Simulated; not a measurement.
# CO on Sr(100): change of the work function

How does CO on the top site change the work function of Sr(100) as the layer fills?

Main program and level: unnamed code; plane-wave DFT, PBE, built-in PAW, in the first sound run; inputs show where later runs differ.

This is a report of a sequence of runs, with most program output left out.

## Step 1: The structure

The cell holds 4 atoms: 4 Sr. Its edges and angles: a = 4.299 Å, b = 4.299 Å, c = 27.120 Å, α = 90.0°, β = 90.0°, γ = 90.0°. Vacuum lies along c.

Coordinates:

```cif
data_structure
_symmetry_space_group_name_H-M 'P 1'
_symmetry_Int_Tables_number 1
_cell_length_a 4.2992
_cell_length_b 4.2992
_cell_length_c 27.1200
_cell_angle_alpha 90.000
_cell_angle_beta 90.000
_cell_angle_gamma 90.000
_cell_volume 501.26
loop_
_atom_site_label
_atom_site_type_symbol
_atom_site_fract_x
_atom_site_fract_y
_atom_site_fract_z
_atom_site_occupancy
Sr1 Sr 0.50000 0.50000 0.33186 1
Sr2 Sr 0.00000 0.00000 0.44395 1
Sr3 Sr 0.50000 0.50000 0.55605 1
Sr4 Sr 0.00000 0.00000 0.66814 1
```

## Step 2: The clean slab

The bare slab comes first, as the zero from which every change is counted. The two lowest layers are held at bulk places and the upper ones relax. The dipole correction removes the false field that a one-sided slab makes across the periodic vacuum, so each face gets a flat vacuum level of its own.

File input.yaml:

```yaml
crystal:
  lattice:
    - [4.2992092296, 0.0, 0.0]
    - [0.0, 4.2992092296, 0.0]
    - [0.0, 0.0, 27.12]
  atoms:
    - { symbol: Sr, position: [0.5, 0.5, 0.3318584071] }
    - { symbol: Sr, position: [0.0, 0.0, 0.4439528024] }
    - { symbol: Sr, position: [0.5, 0.5, 0.5560471976] }
    - { symbol: Sr, position: [0.0, 0.0, 0.6681415929] }
kpoints:
  mp_grid: { grid: [7, 7, 1] }
hamiltonian:
  xc: pbe
scf:
  occupations: { method: fermi_dirac, width: 0.1 }
  convergence: { dr2_threshold: 1.0e-08 }
efield:
  axis: 3
  dipole_correction: true
  ramp_position: 0.97
  ramp_width: 0.06
relax:
  f_tol: 0.02
  max_steps: 60
  constraints: [{ sites: [0, 1] }]
output:
  write_potential: true
  write_density: true
  volumetric_format: npy
```

Command:

```sh
> dft run input.yaml --threads 4 --pin off --max-ram 12288MiB --backend cpu --events-out ev --progress --plain --runs-dir out
```

Elapsed: 10 s, on 4 threads of Arm Neoverse V1, shared host; peak memory 0.7 GiB.

Step by step:

```csv
step,energy less that of the first step (eV),largest force component (eV/Å)
1,0.0000,0.0750
2,-0.0023,0.0486
3,-0.0040,0.0025
```

The run keeps the 8 symmetry operations that it works with, so distortions that break them were not tested.

The atoms that moved most (Å):

```csv
atom,dx,dy,dz,length
Sr4,0.000,0.000,-0.134,0.134
Sr3,0.000,0.000,-0.036,0.036
```

Final coordinates:

```xyz
4
Lattice="4.2992 0.0000 0.0000 0.0000 4.2992 0.0000 0.0000 0.0000 27.1200" Properties=species:S:1:pos:R:3
Sr    2.1496    2.1496    9.0000
Sr    0.0000    0.0000   12.0400
Sr    2.1496    2.1496   15.0439
Sr    0.0000    0.0000   17.9858
```

This step gave:

```yaml
energy_at_zero_smearing: -14176.0912 eV
work_function_upper_face: 2.553 eV
dipole_along_the_normal: 0.001364 e·Å
```

Running mean over 3.04 Å of the planar mean; the ramp of the sawtooth is left out. Table of electron's electrostatic potential energy less the Fermi level by z:

z (Å), electron's electrostatic potential energy less the Fermi level (eV) and a bar from the least value:
```
        4       2.56 ##############################
        5       2.51 ##############################
        6       2.26 #############################
        7       0.91 #######################
        8      -3.17 #####
        9      -4.12 #
       10      -4.01 #
       11      -3.89 ##
       12      -3.88 ##
       13      -3.99 #
       14      -4.00 #
       15      -3.90 ##
       16      -4.15 #
       17      -4.29 
       18      -4.14 #
       19      -3.12 #####
       20       0.95 #######################
       21       2.25 #############################
       22       2.50 ##############################
       23       2.54 ##############################
       24       2.55 ##############################
```

The relaxation took 3 steps and lowered the energy by 0.0040 eV; the largest force on the free atoms ends at 0.0025 eV/Å.

The work function of the upper face is 2.55 eV.

## Step 3: Adsorbate added, k-mesh 3×3×1, coverage 0.111 ML

System of this step: CO/Sr(100). The cell holds 38 atoms: 36 Sr, 1 C and 1 O. Cell: a = 12.898 Å, b = 12.898 Å, c = 30.856 Å, α = 90.0°, β = 90.0°, γ = 90.0°. Vacuum lies along c.

The clean slab as it ended is repeated in the plane and the adsorbate is set on one face; the cell's size fixes the coverage, and the k-mesh shrinks with it to keep the sampling density about even. Adsorbate and upper layers relax, since the dipole depends on the height.

File input.yaml:

```yaml
crystal:
  lattice:
    - [12.8976276888, 0.0, 0.0]
    - [0.0, 12.8976276888, 0.0]
    - [0.0, 0.0, 30.8557586455]
  atoms:
    - { symbol: Sr, position: [0.1666666667, 0.1666666667, 0.291679751] }
    - { symbol: Sr, position: [0.0, 0.0, 0.3902026892] }
    - { symbol: Sr, position: [0.1666666667, 0.1666666667, 0.4875566189] }
    - { symbol: Sr, position: [0.0, 0.0, 0.582897956] }
    - { symbol: Sr, position: [0.1666666667, 0.5, 0.291679751] }
    - { symbol: Sr, position: [0.0, 0.3333333333, 0.3902026892] }
    - { symbol: Sr, position: [0.1666666667, 0.5, 0.4875566189] }
    - { symbol: Sr, position: [0.0, 0.3333333333, 0.582897956] }
[... 26 atom lines left out ...]
    - { symbol: Sr, position: [0.8333333333, 0.8333333333, 0.4875566189] }
    - { symbol: Sr, position: [0.6666666667, 0.6666666667, 0.582897956] }
    - { symbol: C, position: [0.0, 0.0, 0.6707259699] }
    - { symbol: O, position: [0.0, 0.0, 0.708320249] }
kpoints:
  mp_grid: { grid: [3, 3, 1] }
hamiltonian:
  xc: pbe
scf:
  occupations: { method: fermi_dirac, width: 0.1 }
  convergence: { dr2_threshold: 1.0e-08 }
efield:
  axis: 3
  dipole_correction: true
  ramp_position: 0.97
  ramp_width: 0.06
relax:
  f_tol: 0.02
  max_steps: 60
  constraints:
    - { sites: [0, 1, 4, 5, 8, 9, 12, 13, 16, 17, 20, 21, 24, 25, 28, 29, 32, 33] }
output:
  bader: true
  write_potential: true
  write_density: true
  volumetric_format: npy
```

Wall time 15 min (4 threads); peak memory 10 GiB.

The steps of the relaxation:

```csv
step,energy less that of the first step (eV),largest force component (eV/Å)
1,0.0000,0.5541
2,-0.0044,0.1323
3,-0.0063,0.0550
4,-0.0066,0.0180
```

The run keeps the 8 symmetry operations that it works with, so distortions that break them were not tested.

The atoms that moved most (Å):

```csv
atom,dx,dy,dz,length
Sr4,0.000,0.000,-0.060,0.060
O38,0.000,0.000,-0.042,0.042
C37,0.000,0.000,-0.036,0.036
Sr8,0.000,-0.030,0.018,0.036
Sr28,0.030,0.000,0.018,0.036
Sr12,0.000,0.030,0.018,0.036
Sr16,-0.030,0.000,0.018,0.036
Sr3,0.010,0.010,-0.016,0.021
```

Final coordinates:

```xyz
38
Lattice="12.8976 0.0000 0.0000 0.0000 12.8976 0.0000 0.0000 0.0000 30.8558" Properties=species:S:1:pos:R:3
Sr    2.1496    2.1496    9.0000
Sr    0.0000    0.0000   12.0400
Sr    2.1591    2.1591   15.0282
Sr    0.0000    0.0000   17.9260
Sr    2.1496    6.4488    9.0000
Sr    0.0000    4.2992   12.0400
Sr    2.1437    6.4488   15.0476
Sr    0.0000    4.2688   18.0042
Sr    2.1496   10.7480    9.0000
Sr    0.0000    8.5984   12.0400
Sr    2.1591   10.7385   15.0282
Sr    0.0000    8.6288   18.0042
Sr    6.4488    2.1496    9.0000
Sr    4.2992    0.0000   12.0400
Sr    6.4488    2.1437   15.0476
Sr    4.2688    0.0000   18.0042
Sr    6.4488    6.4488    9.0000
Sr    4.2992    4.2992   12.0400
Sr    6.4488    6.4488   15.0407
Sr    4.3006    4.3006   17.9794
Sr    6.4488   10.7480    9.0000
Sr    4.2992    8.5984   12.0400
Sr    6.4488   10.7539   15.0476
Sr    4.3006    8.5970   17.9794
Sr   10.7480    2.1496    9.0000
Sr    8.5984    0.0000   12.0400
Sr   10.7385    2.1591   15.0282
Sr    8.6288    0.0000   18.0042
Sr   10.7480    6.4488    9.0000
Sr    8.5984    4.2992   12.0400
Sr   10.7539    6.4488   15.0476
Sr    8.5970    4.3006   17.9794
Sr   10.7480   10.7480    9.0000
Sr    8.5984    8.5984   12.0400
Sr   10.7385   10.7385   15.0282
Sr    8.5970    8.5970   17.9794
C     0.0000    0.0000   20.6598
O     0.0000    0.0000   21.8140
```

This step gave:

- energy at zero smearing: -128401.7909 eV
- work function, upper face: 2.787 eV
- work function, lower face: 2.561 eV
- dipole along the normal: -0.2077 e·Å
- step between the vacuum levels: 0.2260 eV

Running mean over 3.04 Å of the planar mean; the ramp of the sawtooth is left out. The electron's electrostatic potential energy less the Fermi level by z:

```csv
z (Å),electron's electrostatic potential energy less the Fermi level (eV)
3.5,2.56
4.0,2.55
4.5,2.54
5.0,2.51
5.5,2.43
6.0,2.25
6.5,1.86
7.0,0.915
7.5,-1.19
8.0,-3.19
8.5,-3.94
9.0,-4.13
9.5,-4.10
10.0,-4.02
10.5,-3.94
11.0,-3.90
11.5,-3.88
12.0,-3.89
12.5,-3.93
13.0,-4.01
13.5,-4.10
14.0,-4.02
14.5,-3.92
15.0,-3.90
15.5,-3.94
16.0,-4.13
16.5,-4.36
17.0,-4.25
17.5,-4.15
18.0,-4.10
18.5,-3.87
19.0,-3.12
19.5,-1.18
20.0,0.855
20.5,1.71
21.0,2.08
21.5,2.27
22.0,2.42
22.5,2.56
23.0,2.64
23.5,2.73
24.0,2.78
24.5,2.79
25.0,2.79
25.5,2.79
26.0,2.79
26.5,2.79
27.0,2.79
27.5,2.79
```

The relaxation took 4 steps and lowered the energy by 0.0065 eV; the largest force on the free atoms ends at 0.018 eV/Å.

The covered face has 2.79 eV, +0.23 eV against the clean one; the bare back face has moved by -0.01 eV, a measure of how thin the slab is.

## Step 4: Adsorbate added, k-mesh 4×4×1, coverage 0.25 ML

System of this step: CO/Sr(100). The cell holds 18 atoms: 16 Sr, 1 C and 1 O. Its edges and angles: a = 8.598 Å, b = 8.598 Å, c = 30.856 Å, α = 90.0°, β = 90.0°, γ = 90.0°. Vacuum lies along c.

Another coverage, to see how the dipoles act on each other as their distance changes.

File input.yaml:

```yaml
crystal:
  lattice:
    - [8.5984184592, 0.0, 0.0]
    - [0.0, 8.5984184592, 0.0]
    - [0.0, 0.0, 30.8557586455]
  atoms:
    - { symbol: Sr, position: [0.25, 0.25, 0.291679751] }
    - { symbol: Sr, position: [0.0, 0.0, 0.3902026892] }
    - { symbol: Sr, position: [0.25, 0.25, 0.4875566189] }
    - { symbol: Sr, position: [0.0, 0.0, 0.582897956] }
    - { symbol: Sr, position: [0.25, 0.75, 0.291679751] }
    - { symbol: Sr, position: [0.0, 0.5, 0.3902026892] }
    - { symbol: Sr, position: [0.25, 0.75, 0.4875566189] }
    - { symbol: Sr, position: [0.0, 0.5, 0.582897956] }
    - { symbol: Sr, position: [0.75, 0.25, 0.291679751] }
    - { symbol: Sr, position: [0.5, 0.0, 0.3902026892] }
    - { symbol: Sr, position: [0.75, 0.25, 0.4875566189] }
    - { symbol: Sr, position: [0.5, 0.0, 0.582897956] }
    - { symbol: Sr, position: [0.75, 0.75, 0.291679751] }
    - { symbol: Sr, position: [0.5, 0.5, 0.3902026892] }
    - { symbol: Sr, position: [0.75, 0.75, 0.4875566189] }
    - { symbol: Sr, position: [0.5, 0.5, 0.582897956] }
    - { symbol: C, position: [0.0, 0.0, 0.6707259699] }
    - { symbol: O, position: [0.0, 0.0, 0.708320249] }
kpoints:
  mp_grid: { grid: [4, 4, 1] }
hamiltonian:
  xc: pbe
scf:
  occupations: { method: fermi_dirac, width: 0.1 }
  convergence: { dr2_threshold: 1.0e-08 }
efield:
  axis: 3
  dipole_correction: true
  ramp_position: 0.97
  ramp_width: 0.06
relax:
  f_tol: 0.02
  max_steps: 60
  constraints: [{ sites: [0, 1, 4, 5, 8, 9, 12, 13] }]
output:
  bader: true
  dos: { projected: true, e_range: [-8, 4] }
  write_potential: true
  write_density: true
  volumetric_format: npy
  elf: true
```

Wall time 3.2 min (4 threads); peak memory 4.6 GiB.

Step by step:

```csv
step,energy less that of the first step (eV),largest force component (eV/Å)
1,0.0000,0.6722
2,-0.0046,0.1539
3,-0.0057,0.0342
4,-0.0058,0.0186
```

Forces are held to the 8 operations that the run works with; a distortion that breaks them can't arise in this run.

The atoms that moved most (Å):

```csv
atom,dx,dy,dz,length
Sr4,0.000,0.000,-0.052,0.052
O18,0.000,0.000,-0.033,0.033
C17,0.000,0.000,-0.026,0.026
Sr16,0.000,0.000,-0.025,0.025
Sr12,0.000,0.000,0.022,0.022
Sr8,0.000,0.000,0.022,0.022
Sr3,0.006,0.006,-0.019,0.021
Sr11,-0.006,0.006,-0.019,0.021
```

Final coordinates:

```xyz
18
Lattice="8.5984 0.0000 0.0000 0.0000 8.5984 0.0000 0.0000 0.0000 30.8558" Properties=species:S:1:pos:R:3
Sr    2.1496    2.1496    9.0000
Sr    0.0000    0.0000   12.0400
Sr    2.1560    2.1560   15.0248
Sr    0.0000    0.0000   17.9336
Sr    2.1496    6.4488    9.0000
Sr    0.0000    4.2992   12.0400
Sr    2.1560    6.4424   15.0248
Sr    0.0000    4.2992   18.0075
Sr    6.4488    2.1496    9.0000
Sr    4.2992    0.0000   12.0400
Sr    6.4424    2.1560   15.0248
Sr    4.2992    0.0000   18.0075
Sr    6.4488    6.4488    9.0000
Sr    4.2992    4.2992   12.0400
Sr    6.4424    6.4424   15.0248
Sr    4.2992    4.2992   17.9611
C     0.0000    0.0000   20.6700
O     0.0000    0.0000   21.8230
```

Numbers from this step:

- energy at zero smearing: -57521.3725 eV
- work function, upper face: 3.060 eV
- work function, lower face: 2.555 eV
- dipole along the normal: -0.2062 e·Å
- step between the vacuum levels: 0.5046 eV

The density of states has structure finer than the step of the table below, so its rows give means over 0.25 eV, whole bins alone (the curve runs from -8 to 0.54 eV). Peaks (eV: height): -1.590: 27.8, -0.810: 25.9, -0.390: 26.3, -0.060: 28.7, 0.060: 55.0, 0.180: 47.8, 0.360: 67.6.

Density of states against energy, zero at the Fermi level; means over each step:

```csv
energy (eV),density of states (states/eV a cell)
-3.50,0.00388
-3.25,2.03
-3.00,2.50
-2.75,5.01
-2.50,5.92
-2.25,2.17
-2.00,11.6
-1.75,2.62
-1.50,14.5
-1.25,10.6
-1.00,15.0
-0.75,13.9
-0.50,16.8
-0.25,13.9
0.00,22.7
0.25,30.8
```

Projected DOS per atom over height of the atomic layer and energy from the Fermi level. Layers: Sr4 Sr4 Sr4 Sr4 C O from below.

Ten even steps from '_' (0.0 states/eV) to '@' (4.0 states/eV), each cell a mean:
```
________**::
________::__
........____
::....::____
........____
........____
........____
____________
____________
____________
____________
____________
____________
____________
____________
____________
____________
________@@..
____________
____________
____________
____________
```
Columns: height of the atomic layer (Å) from 9 to 21.8 (not evenly spaced); rows upwards: energy from the Fermi level (eV) from -7.96 to 0.445.

Valence density in the ca plane at fractional y = 0.000, with atoms of Sr and C and O within 0.2 Å of it. It is the smooth field of the valence electrons, not physical close to the nuclei.

Ten steps, logarithmic in the rise over the least value, from '0' (0.0 e/Å³) to '9' (7.1 e/Å³), each cell a mean:
```
67777411000001125777742356678984100000000000
46765311000001124677531245556653100000000000
23443111000011112344311122223321000000000000
11111110000111111111100011111000000000000000
11111000000111111111000000000000000000000000
00000000000011111110000000000000000000000000
11111000000011111111000000000000000000000000
11111110000011111111100000000000000000000000
23443111000011112344310000000000000000000000
46775311000001113677631000000000000000000000
67777411000001125777752000000000000000000000
67777411000001125777752000000000000000000000
57776311000001124677641000000000000000000000
35654211000011112466421000000000000000000000
12322110000011111222210000000000000000000000
11111100000011111111100000000000000000000000
01110000000011111111000000000000000000000000
01110000000111111110000000000000000000000000
11111100000111111111100000000000000000000000
12322110000011111233210111211110000000000000
35654211000001113565421234444442000000000000
57776311000001125777642356667874100000000000
67777411000001136777752467789985200000000000
```
Columns run along c (16.0 Å, from fractional 0.37 to 0.89 of the cell), rows up along a (8.6 Å). Atoms in or near the plane, at fractional coordinates: Sr at (0.39, 0.00), Sr at (0.58, 0.00), Sr at (0.39, 0.50), Sr at (0.58, 0.50), C at (0.67, 0.00), O at (0.71, 0.00).

ELF in the ca plane at fractional y = 0.000, with atoms of Sr and C and O within 0.2 Å of it. It is the smooth field of the valence electrons, not physical close to the nuclei.

Ten even steps from '0' (0.00) to '9' (0.97), each cell a mean:
```
87468611466653038845851797377688630000000000
68887302566664115888731698667887520000000000
24653113555554201466310377544565210000000000
01110124544455421111000134211222100000000000
21112344443345543211111001000000000000000000
43223455433334555433332100000000000000000000
21112344433344543221122210000000000000000000
00110124544445421011001111000000000000000000
25663113555555311466410011100000000000000000
68887302566664114888851001100000000000000000
87358611466664127844873001100000000000000000
86148611466664127822883001100000000000000000
78778402466664116877872001100000000000000000
47885102556665202688730011100000000000000000
02321014555555310133100111000000000000000000
10001234443445542111111211000000000000000000
32223444433334555433333210000000000000000000
32223445433344554332221100000000000000000000
10001234444445432111000012110111000000000000
12331014555555311233100256423443200000000000
47885102556664103788620588656776410000000000
78778502466663027877841798577788620000000000
86138611466653038713851796176489630000000000
```
Columns run along c (16.0 Å, from fractional 0.37 to 0.89 of the cell), rows up along a (8.6 Å). Atoms in or near the plane, at fractional coordinates: Sr at (0.39, 0.00), Sr at (0.58, 0.00), Sr at (0.39, 0.50), Sr at (0.58, 0.50), C at (0.67, 0.00), O at (0.71, 0.00).

Electrostatic potential energy in the ca plane at fractional y = 0.000, with atoms of Sr and C and O within 0.2 Å of it. With pseudopotentials it is smooth inside the atoms' cores, unlike the true potential.

Ten even steps from '0' (-50 eV) to '9' (4 eV), each cell a mean:
```
89999999987200027895002104999999999999999999
89999999998621268998657668999999999999999999
99999999999876788999999999999999999999999999
99999999999988899999999999999999999999999999
99999999999999999999999999999999999999999999
99999999999999999999999999999999999999999999
99999999999999999999999999999999999999999999
99999999999988889999999999999999999999999999
99999999999876678999999999999999999999999999
89999999998620147899999999999999999999999999
89999999997300016899999999999999999999999999
79999999997300006899999999999999999999999999
89999999998500027899999999999999999999999999
89999999998753468899999999999999999999999999
99999999999888888999999999999999999999999999
99999999999999999999999999999999999999999999
99999999999999999999999999999999999999999999
99999999999999999999999999999999999999999999
99999999999999999999999999999999999999999999
99999999999887889999999999999999999999999999
89999999998754578999878889999999999999999999
89999999997400047997225326999999999999999999
79999999987200017884000002899999999999999999
```
Columns run along c (16.0 Å, from fractional 0.43 to 0.95 of the cell; values clipped at the 3rd and 97th percentile), rows up along a (8.6 Å). Atoms in or near the plane, at fractional coordinates: Sr at (0.58, 0.00), Sr at (0.58, 0.50), C at (0.67, 0.00), O at (0.71, 0.00).

The relaxation took 4 steps and lowered the energy by 0.0058 eV; the largest force on the free atoms ends at 0.019 eV/Å.

By hand: a sheet of dipoles makes a step −p/(ε₀A) in the electron's potential. With e/ε₀ = 180.95 V·Å, p = -0.2062 e·Å and A = 73.93 Å², that is −180.95 × (-0.2062) / 73.93 = +0.505 eV, and the two vacuum levels of the run differ by +0.505 eV.

The covered face has 3.06 eV, +0.51 eV against the clean one; the bare back face has moved by -0.01 eV, a measure of how thin the slab is.

## Step 5: Adsorbate added, k-mesh 4×4×1, coverage 0.5 ML

System of this step: CO/Sr(100). The cell holds 20 atoms: 16 Sr, 2 C and 2 O. Cell: a = 8.598 Å, b = 8.598 Å, c = 30.856 Å, α = 90.0°, β = 90.0°, γ = 90.0°. Vacuum lies along c.

Edit input.yaml of step 4 so:

```diff
@@ -23,3 +23,5 @@
     - { symbol: C, position: [0.0, 0.0, 0.6707259699] }
+    - { symbol: C, position: [0.5, 0.5, 0.6707259699] }
     - { symbol: O, position: [0.0, 0.0, 0.708320249] }
+    - { symbol: O, position: [0.5, 0.5, 0.708320249] }
 kpoints:
@@ -46,2 +48 @@
   volumetric_format: npy
-  elf: true
```

Run time: 4 min. Hardware: 4 threads; peak memory 4.9 GiB; 15 min of CPU time.

Relaxation path:

```csv
step,energy less that of the first step (eV),largest force component (eV/Å)
1,0.0000,0.9954
2,-0.0183,0.1930
3,-0.0215,0.0519
4,-0.0220,0.0128
```

The run keeps the 16 symmetry operations that it works with, so distortions that break them were not tested.

The atoms that moved most (Å):

```csv
atom,dx,dy,dz,length
Sr8,0.000,0.000,0.083,0.083
Sr12,0.000,0.000,0.083,0.083
Sr16,0.000,0.000,-0.044,0.044
Sr4,0.000,0.000,-0.044,0.044
O19,0.000,0.000,-0.016,0.016
O20,0.000,0.000,-0.016,0.016
Sr11,0.000,0.000,-0.015,0.015
Sr15,0.000,0.000,-0.015,0.015
```

The relaxed structure:

```xyz
20
Lattice="8.5984 0.0000 0.0000 0.0000 8.5984 0.0000 0.0000 0.0000 30.8558" Properties=species:S:1:pos:R:3
Sr    2.1496    2.1496    9.0000
Sr    0.0000    0.0000   12.0400
Sr    2.1496    2.1496   15.0294
Sr    0.0000    0.0000   17.9422
Sr    2.1496    6.4488    9.0000
Sr    0.0000    4.2992   12.0400
Sr    2.1496    6.4488   15.0294
Sr    0.0000    4.2992   18.0692
Sr    6.4488    2.1496    9.0000
Sr    4.2992    0.0000   12.0400
Sr    6.4488    2.1496   15.0294
Sr    4.2992    0.0000   18.0692
Sr    6.4488    6.4488    9.0000
Sr    4.2992    4.2992   12.0400
Sr    6.4488    6.4488   15.0294
Sr    4.2992    4.2992   17.9422
C     0.0000    0.0000   20.6891
C     4.2992    4.2992   20.6891
O     0.0000    0.0000   21.8394
O     4.2992    4.2992   21.8394
```

The relaxation took 4 steps and lowered the energy by 0.022 eV; the largest force on the free atoms ends at 0.013 eV/Å.

The covered face has 3.42 eV, +0.87 eV against the clean one; the bare back face has moved by -0.01 eV, a measure of how thin the slab is.

(Continued in part 2 of 2.)

[Logs are printed without paths, hosts, clocks, repeated set-up lines and the standing remarks that a program may print on its own settings, such as how far it seeks lower states.]

[Hosts, paths, dates, database ids (printed as entryN), source tags and the programs' standing remarks are cut or masked in the printed files.]

[Maps of the electrostatic potential energy from the program leave out the sawtooth potential of an applied field or a dipole correction, so their vacuum need not be flat; planar profiles and work functions include it.]

[The density of states shown here was stored with 400 of the rows of the run's finer table, so its peaks can read low, often by over a quarter, or be missed, and its means over a window can be off by a tenth or more.]
